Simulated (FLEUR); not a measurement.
# 2 ML Fe on Pt(111), 3 substrate layers: anisotropy by force theorems, part 2 of 2

Wanted: anisotropy for 2 ML Fe on Pt(111), 3 substrate layers, with the cost of each step.

FLEUR MaX-R8.1; PBE; all-electron FLAPW film, Dirac cores, scalar-relativistic bands.

So far. Step 2 (Self-consistent state): After 75 cycles the largest moment stands at 2.86 μB.

**5. Spin–orbit coupling, moments along z**

Level of this step: PBE; all-electron FLAPW film, Dirac cores, scalar-relativistic bands with spin-orbit coupling (FLEUR).

Spin–orbit coupling ties the spins to the lattice and lets orbital moments form.

A new self-consistent run of the start ferro ++, with the moments along z. The k list default-1 (kpts.xml, not shown) is a Γ-centred 27×27×1 mesh.

Contents of inp.xml:

```
<?xml version="1.0" encoding="UTF-8" standalone="no"?>
<fleurInput fleurInputVersion="0.39">
   <comment>
      Fe2Pt3
   </comment>
   <calculationSetup>
      <cutoffs Kmax="3.68" Gmax="11.0" GmaxXC="11.0" numbands="180"/>
      <scfLoop itmax="150" minDistance="0.00002" maxIterBroyd="15" imix="Anderson" alpha="0.03" precondParam="0.0" spinf="2.0" sdNocoIR="T"/>
      <coreElectrons ctail="T" frcor="F" kcrel="0" coretail_lmax="0"/>
      <xcFunctional name="pbe" relativisticCorrections="F"/>
      <magnetism jspins="2"/>
      <soc l_soc="T" theta="0.0" phi="0.0" spav="F"/>
      <expertModes spex="0" secvar="F"/>
      <geometryOptimization l_f="F" forcealpha="1.0" forcemix="BFGS" epsdisp="0.00001" epsforce="0.00001"/>
      <ldaU l_linMix="F" mixParam="0.05" spinf="1.0"/>
   </calculationSetup>
   <cell>
      <bzIntegration valenceElectrons="80.0" mode="hist" fermiSmearingEnergy="0.00183747">
         <kPointListSelection listName="default-1"/>
         <xi:include xmlns:xi="http://www.w3.org/2001/XInclude" href="kpts.xml"> </xi:include>
      </bzIntegration>
      <xi:include xmlns:xi="http://www.w3.org/2001/XInclude" href="sym.xml"> </xi:include>
      <filmLattice scale="1.0" dVac="21.85" dTilda="24.35">
         <bravaisMatrixFilm>
            <row-1>    5.2403994645954279     0.0000000119619664</row-1>
            <row-2>   -2.6201997426439645     4.5383190563311446</row-2>
         </bravaisMatrixFilm>
         <vacuumEnergyParameters vacuum="1" spinUp="-.25" spinDown="-.25"/>
         <vacuumEnergyParameters vacuum="2" spinUp="-.25" spinDown="-.25"/>
      </filmLattice>
   </cell>
   <atomSpecies>
      <species name="Platinum (Pt)" element="Pt" atomicNumber="78">
         <mtSphere radius="2.49" gridPoints="823" logIncrement="0.016"/>
         <atomicCutoffs lmax="10" lnonsphr="8"/>
         <electronConfig flipSpins="F">
            <coreConfig>(1s1/2) (2s1/2) (2p1/2) (2p3/2) (3s1/2) (3p1/2) (3p3/2) (4s1/2) (3d3/2) (3d5/2) (4p1/2) (4p3/2) (5s1/2) (4d3/2) (4d5/2) (4f5/2) (4f7/2)</coreConfig>
            <valenceConfig>(5p1/2) (5p3/2) (6s1/2) (5d3/2) (5d5/2)</valenceConfig>
            <stateOccupation state="(6s1/2)" spinUp="0.500000" spinDown="0.500000"/>
            <stateOccupation state="(5d3/2)" spinUp="1.800000" spinDown="1.800000"/>
            <stateOccupation state="(5d5/2)" spinUp="2.700000" spinDown="2.700000"/>
         </electronConfig>
         <energyParameters s="6" p="6" d="5" f="5"/>
         <lo type="SCLO" l="1" n="5" eDeriv="0"/>
      </species>
      <species name="Iron (Fe) 2.800" element="Fe" atomicNumber="26">
         <mtSphere radius="2.23" gridPoints="737" logIncrement="0.016"/>
         <atomicCutoffs lmax="8" lnonsphr="6"/>
         <electronConfig flipSpins="F">
            <coreConfig>(1s1/2) (2s1/2) (2p1/2) (2p3/2)</coreConfig>
            <valenceConfig>(3s1/2) (3p1/2) (3p3/2) (4s1/2) (3d3/2) (3d5/2)</valenceConfig>
            <stateOccupation state="(3d3/2)" spinUp="1.4" spinDown="1.0"/>
            <stateOccupation state="(3d5/2)" spinUp="3.0" spinDown="0.6"/>
         </electronConfig>
         <energyParameters s="4" p="4" d="3" f="4"/>
         <lo type="SCLO" l="0" n="3" eDeriv="0"/>
         <lo type="SCLO" l="1" n="3" eDeriv="0"/>
      </species>
   </atomSpecies>
   <atomGroups>
      <atomGroup species="Platinum (Pt)">
         <filmPos label="                   1">.0000000000 .0000000000 -8.0356526676</filmPos>
         <force calculate="T" relaxXYZ="TTT"/>
      </atomGroup>
      <atomGroup species="Platinum (Pt)">
         <filmPos label="                   2">-1.000/3.000 1.000/3.000 -3.7569202354</filmPos>
         <force calculate="T" relaxXYZ="TTT"/>
      </atomGroup>
      <atomGroup species="Platinum (Pt)">
         <filmPos label="                   3">1.000/3.000 -1.000/3.000 .5217696694</filmPos>
         <force calculate="T" relaxXYZ="TTT"/>
      </atomGroup>
      <atomGroup species="Iron (Fe) 2.800">
         <filmPos label="                   4">.0000000000 .0000000000 4.4566248870</filmPos>
         <force calculate="T" relaxXYZ="TTT"/>
      </atomGroup>
      <atomGroup species="Iron (Fe) 2.800">
         <filmPos label="                   5">-1.000/3.000 1.000/3.000 8.0356526676</filmPos>
         <force calculate="T" relaxXYZ="TTT"/>
      </atomGroup>
   </atomGroups>
   <output dos="F" band="F" slice="F">
      <bandDOS minEnergy="-.5*Htr" maxEnergy="0.5*Htr" sigma="0.015" storeEVData="T"/>
      <plotting iplot="0" polar="F">
         <plot TwoD="T" vec1="  1.0  0.0  0.0" vec2="  0.0  1.0  0.0" vec3="  0.0  0.0  1.0" zero="  0.0  0.0 -0.5" file="plot"/>
      </plotting>
      <moessbauerParams electricFieldGradient="F" isomerShift="F" coreHyperfine="F" valenceHyperfine="F"/>
   </output>
</fleurInput>
```

Contents of crystal.txt:

```
Fe2Pt3
&input film=T cartesian=F /
2.77309997273  0.00000000633  0.00000000000
-1.38654999184  2.40157502045  0.00000000000
0.00000000000  0.00000000000  1.00000000000
1.8897261246
1.0 1.0 1.0

5
78 0.00000000000  0.00000000000  -8.03565266764
78 0.66666666667  0.33333333333  -3.75692023536
78 0.33333333333  0.66666666667  0.52176966944
26 0.00000000000  0.00000000000  4.45662488702 : 2.800
26 0.66666666667  0.33333333333  8.03565266764 : 2.800

&soc 0.0000000 0.0000000 /
&kpt div1=27 div2=27 div3=1 gamma=T /
```

The run is started by

```
$ OMP_NUM_THREADS=1 inpgen -f crystal.txt > inpgen.log  # inp.xml is then edited as shown
$ OMP_NUM_THREADS=1 mpirun -n 4 fleur_MPI > fleur.log
```

The log of the run:

```text
[banner, memory and clock lines left out]
Welcome to FLEUR        (www.flapw.de)
      MaX-Release 8.1          (www.max-centre.eu)

 ========== k-point set info ==========
 Selected k-point list: default-1
 k-point list type: mesh
 0 x 0 x 0
 Number of k points: 248

 [... set-up left out ...]
 Iteration:     1   Distance:      70.60199245 me/bohr^3
 Iteration:     2   Distance:     125.80456783 me/bohr^3
 Iteration:     3   Distance:      22.59578952 me/bohr^3
 Iteration:     4   Distance:      32.54360335 me/bohr^3
 Iteration:     5   Distance:      15.58152537 me/bohr^3
 Iteration:     6   Distance:      12.20355898 me/bohr^3
 Iteration:     7   Distance:      14.17391256 me/bohr^3
 Iteration:     8   Distance:      13.92800610 me/bohr^3
[... lines left out ...]
[... 41 iterations left out ...]
[... lines left out ...]
 Iteration:    56   Distance:       0.00159451 me/bohr^3
 Iteration:    57   Distance:       0.00114423 me/bohr^3
 Iteration:    58   Distance:       0.00521071 me/bohr^3
 Iteration:    59   Distance:       0.00214049 me/bohr^3
 Iteration:    60   Distance:       0.00100186 me/bohr^3
 Iteration:    61   Distance:       0.00077694 me/bohr^3

--- out.xml (last complete iteration) ---
<iteration numberForCurrentRun="   61" overallNumber="   61">
         [... left out ...]
         <bandgap value="0.0000003186" units="eV"/>
         <sumValenceSingleParticleEnergies value="-88.9922248644" units="Htr"/>
         <FermiEnergy value="-0.1563811538" units="Htr"/>
         [... left out ...]
         <magneticMomentsInMTSpheres units="muBohr">
            <globalMagMoment atomType="1" vec="0.00000   0.00000  -0.04332"/>
            <globalMagMoment atomType="2" vec="0.00000   0.00000  -0.00214"/>
            <globalMagMoment atomType="3" vec="0.00000   0.00000   0.23250"/>
            <globalMagMoment atomType="4" vec="0.00000   0.00000   2.84365"/>
            <globalMagMoment atomType="5" vec="0.00000   0.00000   2.86398"/>
         </magneticMomentsInMTSpheres>
         <orbitalMomentsInMTSpheres units="muBohr">
            <globalMagMoment atomType="1" vec="0.00000   0.00000  -0.01366"/>
            <globalMagMoment atomType="2" vec="0.00000   0.00000  -0.00369"/>
            <globalMagMoment atomType="3" vec="0.00000   0.00000   0.03881"/>
            <globalMagMoment atomType="4" vec="0.00000   0.00000   0.06893"/>
            <globalMagMoment atomType="5" vec="0.00000   0.00000   0.08781"/>
         </orbitalMomentsInMTSpheres>
         [... left out ...]
         <totalEnergy value="   -57885.8615001966" units="Htr">
            <sumOfEigenvalues value="   -35616.5420350003">
               <coreElectrons value="-35527.5498101359"/>
               <valenceElectrons value="-88.9922248644"/>
            </sumOfEigenvalues>
         [... left out ...]
            <freeEnergy value="-57885.8638017498"/>
            <extrapolationTo0K value="-57885.8626509732"/>
         </totalEnergy>
         <densityConvergence units="me/bohr^3">
            <chargeDensity spin="1" distance="0.0003644472"/>
            <chargeDensity spin="2" distance="0.0005406541"/>
            <overallChargeDensity distance="0.0004966125"/>
            <spinDensity distance="0.0007769384"/>
         </densityConvergence>
      </iteration>
```

It took 1.7 h on 4 MPI ranks of Arm Neoverse V1, shared host; peak memory 2.1 GiB.

The run was cut off at its time limit.

After 61 cycles the density distance stands at 7.8e-4 me/bohr³, above the threshold of 2e-05.

**6. Summary of results**

```
reference state                      : ferromagnetic
largest sphere moment                : 2.86 μB
easy direction of those tried        : not resolved
energy along x less z, force theorem : 0.376 meV a primitive cell
```

What this shows: The lowest directions differ by less than these runs resolve; shape anisotropy is not included. The difference for the second direction goes from 0.85 meV (mesh 17×17×1, 160 states, 18 min of CPU time) to 0.38 meV (mesh 27×27×1, 160 states, 44 min), so it is not converged. The self-consistent run with spin–orbit coupling gave no result. The state was typed, and no other order was converged beside it, so it need not be the ground state. A substrate of 3 unrelaxed layers is a model; thickness and relaxation can move these numbers.

[Logs and program files are shortened in this print: banners, set-up blocks, solver, clock and traceback lines can be left out without a mark of their own.]

[Logs are printed without paths, hosts, clocks, repeated set-up lines and the standing remarks that a program may print on its own settings, such as how far it seeks lower states.]

[Hosts, paths, dates, database ids (printed as entryN), source tags and the programs' standing remarks are cut or masked in the printed files.]

[Where a cell is said to come from a database of computed structures, the database is the Materials Project.]
